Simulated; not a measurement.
# 1T-ZrSSe 5 layers, AA: dipole of the cell against applied field, fitted and tested on a withheld row

System: 1T-ZrSSe 5 layers, AA, 5 Se, 5 Zr and 5 S in the cell. Cell as run: a = 3.689, b = 3.689, c = 44.630 Å, angles 90.0, 90.0, 120.0°, 15 atoms. From the study “5-layer 1T-ZrSSe (AA) in a perpendicular field”.

Method: plane-wave DFT, PBE-D3(BJ), built-in PAW; response to a field along the normal, atoms held. The program's warnings: xc potential rough in thin density. Semilocal functionals give gaps that are too small, and excitons are not included. Spin-orbit coupling is left out.

The table, with one value held back:

| applied field (V/Å) | dipole of the cell (e·Å) |
| --- | --- |
| -0.1 | -0.1645 |
| 0 | 0.0024 |
| 0.1 | 0.1683 |
| 0.2 | ? |
| 0.3 | 0.5240 |

Q: Fit the rows given and predict the dipole of the cell at applied field = 0.2 V/Å.

**Law.** In a weak field the induced dipole is proportional to the field, so the points should lie on a straight line whose intercept is the permanent dipole. In symbols, p = c0 + c1 F, with dipole of the cell in e·Å.

**Fit.** Least squares on 4 rows: the means are 0.075 for F and 0.13255 for the value; the sums about the means are Sxx = 0.0875 and Sxy = 0.150715. So c1 = Sxy/Sxx = 1.72246 and c0 = 0.13255 − c1 × 0.075 = 0.0033657.

| applied field (V/Å) | computed | fit | computed − fit |
| --- | --- | --- | --- |
| -0.1 | -0.1645 | -0.16888 | 0.00438 |
| 0 | 0.0024 | 0.00337 | -0.00097 |
| 0.1 | 0.1683 | 0.17561 | -0.00731 |
| 0.3 | 0.5240 | 0.52010 | 0.00390 |

The slope, 1.72 e Å²/V, is the response of the cell; times 14.40 eV Å it is a polarisability volume α of 24.8 Å³. Over the cell's area of 11.78 Å², 4πα/A = 26.5 Å, which in a slab model is d (1 − 1/ε).

**Prediction.** At applied field = 0.2 V/Å the law predicts 0.34786 e·Å. The computed value is 0.3423 e·Å, 0.00556 below the prediction (1.6 % of it). The row lies between fitted rows, so this is an interpolation. The miss is about equal to the rms residual of the fit, 0.00471.

Wall times in the study that this comes from, which may hold more runs than are used here (PBE-D3(BJ), ZrSeS, 15 atoms, k-mesh 12×12×1, cutoff 420 eV), all on 4 threads of Arm Neoverse V2, shared host:

| run | runs | wall time |
| --- | --- | --- |
| SCF, bands and DOS | 1 | 95 s |
| SCF and bands | 4 | 92 s to 1.7 min each |

[Hosts, paths, dates, database ids (printed as entryN), source tags and the programs' standing remarks are cut or masked in the printed files.]

[Maps of the electrostatic potential energy from the program leave out the sawtooth potential of an applied field or a dipole correction, so their vacuum need not be flat; planar profiles and work functions include it.]
